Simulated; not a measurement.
Computed results, one entry a study.

## 4-layer 1T-PtSe2 (AA) in a perpendicular field

The cell holds 12 atoms: 8 Se and 4 Pt. Cell: a = 3.754 Å, b = 3.754 Å, c = 35.230 Å, α = 90.0°, β = 90.0°, γ = 120.0°. Regions: layer 1: 1T-PtSe2, 3 atoms (2 Se and 1 Pt); layer 2: 1T-PtSe2, 3 atoms (2 Se and 1 Pt); layer 3: 1T-PtSe2, 3 atoms (2 Se and 1 Pt); layer 4: 1T-PtSe2, 3 atoms (2 Se and 1 Pt). Vacuum lies along c.

| Item | Value |
| --- | --- |
| method | plane-wave DFT, PBE-D3(BJ), built-in PAW (set soft_1); PAW set soft_1 (and 1 further level or step) |
| program | unnamed code |
| settings of one run | cutoff 420 eV, 12×12×1 k-mesh, smearing width 0.02585 eV, 4 layers, stack 4-layer 1T-PtSe2 (AA), PAW set soft 1 |
| cost | 6 runs, 10 min in all on 4 threads of AMD EPYC 7R13 (Zen 3), shared host (the runs of this entry) |
| notes | The program’s warnings: xc potential rough in thin density. The main runs have no spin polarisation; a magnetic state could lie lower and would change these results. Spin-orbit coupling is left out, which matters for the bands of elements this heavy. |
| gap without field | none |
| work function, upper face | 4.68 eV |
| equivalent conductor thickness, atoms held | 19.3 Å |

The induced dipole equals that of a perfect conductor 19.25 Å thick, while the outer atoms lie 17.23 Å apart. There is no gap over 0.03 eV, with or without the field.

[Hosts, paths, dates, database ids (printed as entryN), source tags and the programs' standing remarks are cut or masked in the printed files.]

[Maps of the electrostatic potential energy from the program leave out the sawtooth potential of an applied field or a dipole correction, so their vacuum need not be flat; planar profiles and work functions include it.]
